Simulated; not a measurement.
# Scatterers in a linear B chain, part 5 of 5

Wanted: T(E), conductance and thermopower of the chain with each of a few defects.

DFT PBE, plane waves, PAW; relaxation of a chain's period (the session's first sound run).

So far, transmission at the energy nearest the Fermi level, one spin: step 4 (the open system, 16 atoms, defect one atom moved sideways, not relaxed) 1.82; step 7 (transmission between the leads, 16 atoms, defect two B replaced by Be, 3 …) 2.00; step 10 (transmission, 18 atoms, defect HH set into the chain) 0.153.

**12. The same system on other settings**

This step: DFT revPBE, plane waves, PAW; transmission of a junction in a chain; changed: kpoints.mp_grid.shift = [0.0, 0.0, 0.5], hamiltonian.xc = "revpbe".

System of this step: linear B chain, one atom moved sideways, not relaxed. The cell holds 16 atoms: 16 B. Cell: a = 7.500 Å, b = 7.500 Å, c = 24.785 Å, α = 90.0°, β = 90.0°, γ = 90.0°. Regions: held atoms, 8 atoms (8 B); free atoms, 8 atoms (8 B). Vacuum lies along a and b. The structure's axis is c.

The atoms of the transmission run (one atom moved sideways, not relaxed) are kept and the input is varied, to see whether the result depends on it. The ELF is not written this time.

Contents of input.yaml:

```yaml
crystal:
  lattice:
    - [7.5, 0.0, 0.0]
    - [0.0, 7.5, 0.0]
    - [0.0, 0.0, 24.7847607315]
  atoms:
    - { symbol: B, position: [0.5, 0.5, 0.0] }
    - { symbol: B, position: [0.5, 0.5, 0.0625] }
    - { symbol: B, position: [0.5, 0.5, 0.125] }
    - { symbol: B, position: [0.5, 0.5, 0.1875] }
    - { symbol: B, position: [0.5, 0.5, 0.25] }
    - { symbol: B, position: [0.5, 0.5, 0.3125] }
    - { symbol: B, position: [0.5, 0.5, 0.375] }
    - { symbol: B, position: [0.5, 0.5, 0.4375] }
    - { symbol: B, position: [0.606666667, 0.5, 0.5] }
    - { symbol: B, position: [0.5, 0.5, 0.5625] }
    - { symbol: B, position: [0.5, 0.5, 0.625] }
    - { symbol: B, position: [0.5, 0.5, 0.6875] }
    - { symbol: B, position: [0.5, 0.5, 0.75] }
    - { symbol: B, position: [0.5, 0.5, 0.8125] }
    - { symbol: B, position: [0.5, 0.5, 0.875] }
    - { symbol: B, position: [0.5, 0.5, 0.9375] }
kpoints:
  mp_grid: { grid: [1, 1, 5], shift: [0.0, 0.0, 0.5] }
scf:
  occupations: { method: fermi_dirac, width: 0.05 }
hamiltonian:
  xc: revpbe
output:
  transmission:
    e_range: [-2, 2]
    de: 0.035
    kmesh: [1, 1]
    reduced_basis: true
    leads: [[15, 0]]
  dos: { projected: true, e_range: [-4, 3] }
  write_potential: true
  write_density: true
  volumetric_format: npy
```

Started as:

```bash
> dft run input.yaml --threads 4 --pin off --max-ram 8192MiB --backend cpu --events-out ev --progress --plain --runs-dir out
```

Numbers of over 12 decimals in the logs are rounded to 6 here.

Log:

```text
[...]
Crystal: 16 atoms, lattice volume = 1394.143 Å³
Basis set: ecut = 420 eV, 27227 PW (Γ)
Bands: 40, of which v1, the nominal top of the filled ones, is band 24 counted from 1 (23 counted from 0)
Symmetry: 4 space group operations
[...]
k-points: 3 of 5
[...]
SCF iter   1: F=—  HF=-2481.214749 eV  |F-HF|=—  |Δ(HF+E_count)|=         —  Δρ=3.68e-3  dr2=1.14e0  ethr=1.77e-3  ⟨swp⟩=15.0  Hψ=878  notcnv=0  defer=10
[...]
SCF iter   8: F=-2481.193295 eV  HF=-2481.193295 eV  |F-HF|=2.52e-9  |Δ(HF+E_count)|=   1.19e-8  Δρ=4.33e-7  dr2=4.04e-9  ethr=2.08e-10  ⟨swp⟩=3.0  Hψ=268  notcnv=0
SCF 1 converged in 8 iterations: F = -2481.193295 eV  dr2 = 4.04e-9
[...]
transmission: 31 of 186 steps passed
transmission: 62 of 186 steps passed
[...]
transmission: 186 of 186 steps passed
[...]
SCF converged after 8 iterations
Free energy (F): -2481.193295 eV
[...]
Internal energy: -2481.128545 eV  (E = F + TS)
E sigma→0 (E₀):  -2481.160920 eV
Entropy (-TS):   -0.064750 eV (-4.047 meV/atom)
Fermi energy:    -4.400101 eV
[...]
--- Band table (eV) ---
  k-point 0: bands = [... 20 lower, -5.0545, -5.0189, -4.5192, -4.4811, -4.3240, -4.2761, -3.4859, -3.3696, ... 12 higher]
  k-point 1: bands = [... 20 lower, -4.9473, -4.9203, -4.6706, -4.6355, -4.1431, -4.0848, -3.7032, -3.6190, ... 12 higher]
  k-point 2: bands = [... 20 lower, -4.8484, -4.8301, -4.7853, -4.7442, -3.9893, -3.9117, -3.8709, -3.8106, ... 12 higher]
--- Transmission ---
  basis      : 497 plane waves across, 31 finite elements along
  points     : 1, standing for a mesh of 1 x 1
[...]
filled         : 3.5 meV over the level at which it is neutral
    channels       : 2.000000e0 a spin
[...]
junction   : crystal 0 to crystal 0, 0.20 to 23.43 Å
    transmission   : 1.806164e0 a spin
[...]
conductance    : 2.4878e14 S/m² at 300 K (2.4878e14 on every other energy)
[...]
resistance     : 3.8981e-4 Ω µm² beyond half of each lead's own
```

Elapsed: 15 s, on 4 threads of AMD EPYC 9R14 (Zen 4), shared host; peak memory 1.3 GiB; 54 s of CPU time.

Numbers from this step:

- energy at zero smearing: -2481.1609 eV
- transmission at the energy nearest the Fermi level, one spin: 1.806
- step of the lead's Hamiltonian: 2.4 meV
- conductance of the junction: 1.806 G₀

Table of transmission, one spin by energy, zero at the Fermi level:

energy (eV), transmission, one spin and a bar:
```
    -2.00       0.00 
    -1.90       0.00 
    -1.79       0.00 
    -1.69       0.00 
    -1.58       0.00 
    -1.48       0.00 
    -1.37       0.00 
    -1.23       0.00 
    -1.12       0.00 
    -1.02       0.00 
    -0.92       1.32 ######################
    -0.81       1.66 ###########################
    -0.70       1.72 ############################
    -0.60       1.74 #############################
    -0.49       1.76 #############################
    -0.39       1.77 #############################
    -0.28       1.79 ##############################
    -0.18       1.80 ##############################
    -0.07       1.80 ##############################
    -0.01       1.81 ##############################
     0.07       1.81 ##############################
     0.17       1.81 ##############################
     0.28       1.81 ##############################
     0.38       1.81 ##############################
     0.48       1.81 ##############################
     0.59       1.81 ##############################
     0.69       1.81 ##############################
     0.80       1.81 ##############################
     0.91       1.81 ##############################
     0.97       1.81 ##############################
     1.01       1.81 ##############################
     1.11       1.81 ##############################
     1.22       1.81 ##############################
     1.36       1.81 ##############################
     1.47       1.80 ##############################
     1.57       1.80 ##############################
     1.68       1.79 ##############################
     1.78       1.78 #############################
     1.89       1.77 #############################
     1.99       1.76 #############################
```

Open channels of the lead, one spin against energy, zero at the Fermi level:

energy (eV), open channels of the lead, one spin and a bar:
```
   -0.985       0.00 
   -0.915       2.00 ##############################
   -0.810       2.00 ##############################
   -0.705       2.00 ##############################
   -0.600       2.00 ##############################
   -0.495       2.00 ##############################
   -0.390       2.00 ##############################
   -0.285       2.00 ##############################
   -0.215       2.00 ##############################
   -0.110       2.00 ##############################
   -0.005       2.00 ##############################
    0.100       2.00 ##############################
    0.205       2.00 ##############################
    0.310       2.00 ##############################
    0.415       2.00 ##############################
    0.485       2.00 ##############################
    0.590       2.00 ##############################
    0.695       2.00 ##############################
    0.800       2.00 ##############################
    0.905       2.00 ##############################
    1.010       2.00 ##############################
    1.115       2.00 ##############################
    1.185       2.00 ##############################
    1.290       2.00 ##############################
    1.395       2.00 ##############################
    1.500       2.00 ##############################
    1.605       2.00 ##############################
    1.710       2.00 ##############################
    1.815       2.00 ##############################
    1.885       2.00 ##############################
```

It took 15 s against 16 s for the run it varies, and the conductance is 1.81 G₀ against 1.82 G₀.

Side by side:

| quantity | this run | the run it varies | difference |
| --- | --- | --- | --- |
| transmission at the energy nearest the Fermi level, one spin | 1.8062 | 1.8197 | -0.0135 |
| conductance of the junction (G₀) | 1.8061 | 1.8195 | -0.0134 |

**13. What came out**

| Item | Value |
| --- | --- |
| conductance of the perfect wire | 2.00 G₀ |
| conductance, one atom moved sideways, not relaxed | 1.82 G₀ |
| thermopower, one atom moved sideways, not relaxed | -0.0662 μV/K |
| conductance, two B replaced by Be, 3 periods apart | 1.88 G₀ |
| thermopower, two B replaced by Be, 3 periods apart | 2.12 μV/K |
| conductance, HH set into the chain | 0.149 G₀ |
| thermopower, HH set into the chain | 4.98 μV/K |

**Reading.** The lowest conductance comes with HH set into the chain (0.149 G₀) and the highest with two B replaced by Be, 3 periods apart (1.88 G₀). With one atom moved sideways, not relaxed, 91 % of the conductance of that run's own lead (2.00 G₀) is left, so it scatters little at the Fermi level. With two B replaced by Be, 3 periods apart, 94 % of the conductance of that run's own lead (2.00 G₀) is left, so it scatters little at the Fermi level. With HH set into the chain, 7 % of the conductance of that run's own lead (2.00 G₀) is left, so it blocks most of the current. Transport is coherent and elastic here: the atoms are frozen, so scattering by vibrations plays no part. The free region is short: held atoms still bear up to 2.0 eV/Å after a relaxation, and in that cell it isn't centred on the defect. In 2 runs the program finds the step of the lead's Hamiltonian too large, so longer leads may change the transmission. One term of the program's error estimate for a conductance, of a junction or of the perfect wire, reaches 39 % in this session. The lead's cell of one atom keeps the chain straight and evenly spaced; a zigzag or dimerised form may lie lower.

[Logs are printed without paths, hosts, clocks, repeated set-up lines and the standing remarks that a program may print on its own settings, such as how far it seeks lower states.]

[Hosts, paths, dates, database ids (printed as entryN), source tags and the programs' standing remarks are cut or masked in the printed files.]
